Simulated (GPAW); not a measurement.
# TeWS (2H monolayer): sheet polarisability, part 2 of 2

What do local fields do to the response of TeWS (2H monolayer)?

GPAW 26.7.0; LDA and many-body steps on it, plane waves.

So far. Step 3 (RPA response): The static value is 7.36. Step 4 (RPA response, local-field cutoff (18×18×1 mesh, 79 …): The static value is 7.74.

## 5. RPA response, fewer bands (18×18×1 mesh, 15 bands, screening to 50 eV, broadening 0.2 eV)

Level of this step: linear response, RPA, on LDA, plane waves, PAW (GPAW).

File run.py:

```python
import json
import numpy as np
from gpaw.mpi import world
from gpaw.response.df import DielectricFunction

df = DielectricFunction('full.gpw',
    ecut=50,
    nbands=15,
    eta=0.2,
    frequencies={'type': 'nonlinear', 'domega0': 0.05, 'omega2': 10.0},
    intraband=False,
    truncation='2D',
    txt='df.txt')
res = {'optical': {}, 'eels': []}
for d in 'x':
    y0, y = df.get_polarizability(direction=d, xc='RPA', filename=None)
    res['optical'][d] = [y0.real, y0.imag, y.real, y.imag]
res['w'] = df.get_frequencies()
for q_c in []:
    res['eels'].append(df.get_eels_spectrum(q_c=q_c, xc='RPA', filename=None))

if world.rank == 0:
    with open('result.json', 'w') as f:
        json.dump(res, f, default=lambda x: x.tolist())
```

Launch:

```sh
$ mpirun -n 12 gpaw python run.py
```

Numbers of over 12 decimals in the logs are rounded to 6 here.

The log of the run:

```text
Using integrator: PointIntegrator
NonLinearFrequencyDescriptor(from 0.000 to 77.361 eV, 369 points)
Nonperiodic BCs:  [False False  True]
Using integrator: PointIntegrator
NonLinearFrequencyDescriptor(from 0.000 to 77.361 eV, 369 points)
Nonperiodic BCs:  [False False  True]

Calculating chi0 body with:
    Ground state adapter containing:
    Number of spins: 1
    Number of kpoints: 324
    Number of irreducible kpoints: 37
    Number of completely occupied states: 13
    Number of partially occupied states: 13
    Occupied states memory: 4.62744140625 M / cpu

    Linear response parametrization:
    q_c: [0.0, 0.0, 0.0]
    Number of frequency points: 369
    Planewave cutoff: 50.0
    Number of bands: 15
    Number of planewaves: 95
    Broadening (eta): 0.2
    comm.size: 12
    kncomm.size: 12
    blockcomm.size: 1

    Memory estimate of potentially large arrays:
        chi0_wGG: 50.815201 M / cpu
Integrating chi0 body.

Symmetries of q_c:
    Direct symmetries (Uq -> q): 6
    Indirect symmetries (TUq -> q): 6
In total 12 allowed symmetries.

  [... matrices ...]
37 groups of equivalent kpoints. 88.580247% reduction.

Integral kind: spectral function

Calculating chi0 optical extensions with:
    Ground state adapter containing:
    Number of spins: 1
    Number of kpoints: 324
    Number of irreducible kpoints: 37
    Number of completely occupied states: 13
    Number of partially occupied states: 13
    Occupied states memory: 4.62744140625 M / cpu

    Linear response parametrization:
    Number of frequency points: 369
    Planewave cutoff: 50.0
    Number of bands: 15
    Number of planewaves: 95
    Broadening (eta): 0.2
Integrating chi0 head and wings.

Symmetries of q_c:
    Direct symmetries (Uq -> q): 6
    Indirect symmetries (TUq -> q): 6
In total 12 allowed symmetries.

  [... matrices ...]
37 groups of equivalent kpoints. 88.580247% reduction.

Integral kind: spectral function wings
```

The job ended after 3.8 s (12 MPI ranks of Arm Neoverse V2, shared host; peak memory 2.3 GiB).

This step gave:

```
static polarisability of the sheet (Å) : 4.924
the same without local fields          : 5.142
```

## 6. RPA response, scissors (18×18×1 mesh, 79 bands, screening to 50 eV, broadening 0.2 eV)

Changes to run.py since step 5:

```diff
@@ -7,3 +7,3 @@
     ecut=50,
-    nbands=15,
+    nbands=79,
     eta=0.2,
@@ -12,2 +12,3 @@
     truncation='2D',
+    eshift=0.5,
     txt='df.txt')
```

Launch:

```sh
$ mpirun -n 12 gpaw python run.py
```

The log of the run:

```text
Using integrator: PointIntegrator
NonLinearFrequencyDescriptor(from 0.000 to 110.087 eV, 397 points)
Nonperiodic BCs:  [False False  True]
Using integrator: PointIntegrator
NonLinearFrequencyDescriptor(from 0.000 to 110.087 eV, 397 points)
Nonperiodic BCs:  [False False  True]

Calculating chi0 body with:
    Ground state adapter containing:
    Number of spins: 1
    Number of kpoints: 324
    Number of irreducible kpoints: 37
    Number of completely occupied states: 13
    Number of partially occupied states: 13
    Occupied states memory: 4.62744140625 M / cpu

[...]
Number of spins: 1
    Number of kpoints: 324
    Number of irreducible kpoints: 37
    Number of completely occupied states: 13
    Number of partially occupied states: 13
    Occupied states memory: 4.62744140625 M / cpu

    Linear response parametrization:
    Number of frequency points: 397
    Planewave cutoff: 50.0
    Number of bands: 79
    Number of planewaves: 95
    Broadening (eta): 0.2
Integrating chi0 head and wings.

Symmetries of q_c:
    Direct symmetries (Uq -> q): 6
    Indirect symmetries (TUq -> q): 6
In total 12 allowed symmetries.

  [... matrices ...]
37 groups of equivalent kpoints. 88.580247% reduction.

Integral kind: spectral function wings
```

Elapsed: 6.5 s, on 12 MPI ranks; peak memory 5 GiB; 77 s of CPU time.

Numbers from this step:

| Item | Value |
| --- | --- |
| static polarisability of the sheet (Å) | 6.481 |
| the same without local fields | 6.792 |

The static value is 6.48.

## 7. RPA response, no empty band (18×18×1 mesh, 13 bands, screening to 30 eV, broadening 0.2 eV)

Changes to run.py since step 6:

```diff
@@ -6,4 +6,4 @@
 df = DielectricFunction('full.gpw',
-    ecut=50,
-    nbands=79,
+    ecut=30,
+    nbands=13,
     eta=0.2,
@@ -12,3 +12,2 @@
     truncation='2D',
-    eshift=0.5,
     txt='df.txt')
```

Launch:

```sh
$ mpirun -n 12 gpaw python run.py
```

The log of the run:

```text
Using integrator: PointIntegrator
NonLinearFrequencyDescriptor(from 0.000 to 73.944 eV, 365 points)
Nonperiodic BCs:  [False False  True]
Using integrator: PointIntegrator
NonLinearFrequencyDescriptor(from 0.000 to 73.944 eV, 365 points)
Nonperiodic BCs:  [False False  True]

Calculating chi0 body with:
    Ground state adapter containing:
    Number of spins: 1
    Number of kpoints: 324
    Number of irreducible kpoints: 37
    Number of completely occupied states: 13
    Number of partially occupied states: 13
    Occupied states memory: 4.62744140625 M / cpu

[...]
Number of spins: 1
    Number of kpoints: 324
    Number of irreducible kpoints: 37
    Number of completely occupied states: 13
    Number of partially occupied states: 13
    Occupied states memory: 4.62744140625 M / cpu

    Linear response parametrization:
    Number of frequency points: 365
    Planewave cutoff: 30.0
    Number of bands: 13
    Number of planewaves: 55
    Broadening (eta): 0.2
Integrating chi0 head and wings.

Symmetries of q_c:
    Direct symmetries (Uq -> q): 6
    Indirect symmetries (TUq -> q): 6
In total 12 allowed symmetries.

  [... matrices ...]
37 groups of equivalent kpoints. 88.580247% reduction.

Integral kind: spectral function wings
```

Wall time 3.3 s (12 MPI ranks); peak memory 2 GiB.

Numbers from this step:

* static polarisability of the sheet (Å): 0
* the same without local fields: 0

The run ended normally, though the input holds a fault or crude settings.

The fault put into this input: no empty band.

## 8. The runs together

Times are wall times on 12 MPI ranks of Arm Neoverse V2, shared host, good to a factor of about two.

The polarisability of a sheet is α = (ε − 1) L / 4π, with L the height of the cell, and does not depend on L.

```csv
run,static polarisability (Å),without local fields,time
RPA response,7.36,7.74,31 s
"RPA response, local-field cutoff (18×18×1 mesh, 79 bands, screening to 15 eV, broadening 0.2 eV)",7.74,7.74,8.2 s
"RPA response, fewer bands (18×18×1 mesh, 15 bands, screening to 50 eV, broadening 0.2 eV)",4.92,5.14,3.8 s
"RPA response, scissors (18×18×1 mesh, 79 bands, screening to 50 eV, broadening 0.2 eV)",6.48,6.79,6.5 s
```

## 9. Outcome

```json
{
  "RPA response": "static polarisability (Å) 7.36",
  "RPA response, local-field cutoff (18×18×1 mesh, 79 bands, screening to 15 eV, broadening 0.2 eV)": "static polarisability (Å) 7.74",
  "RPA response, fewer bands (18×18×1 mesh, 15 bands, screening to 50 eV, broadening 0.2 eV)": "static polarisability (Å) 4.92",
  "RPA response, scissors (18×18×1 mesh, 79 bands, screening to 50 eV, broadening 0.2 eV)": "static polarisability (Å) 6.48"
}
```

What this shows: In the optical limit the electronic static polarisability (Å) is 7.36, against 7.74 without local fields. RPA response, local-field cutoff (18×18×1 mesh, 79 bands, screening to 15 eV, broadening 0.2 eV): static polarisability (Å) = 7.74. RPA response, fewer bands (18×18×1 mesh, 15 bands, screening to 50 eV, broadening 0.2 eV): static polarisability (Å) = 4.92. RPA response, scissors (18×18×1 mesh, 79 bands, screening to 50 eV, broadening 0.2 eV): static polarisability (Å) = 6.48. ε(0) converges slowly with a Γ-centred mesh, and this one is not shown settled. Unless a shift is named, the levels are those of the density functional, and only a kernel with a long-range part can bind an exciton.

[Paths, hosts, dates, memory and timing lines, banners, echoed tables and standing remarks are left out of the program output.]

[Logs are printed without paths, hosts, clocks, repeated set-up lines and the standing remarks that a program may print on its own settings, such as how far it seeks lower states.]

[Runs of the session that timed out or met a known fault of the program may be left out.]

[Hosts, paths, dates, database ids (printed as entryN), source tags and the programs' standing remarks are cut or masked in the printed files.]
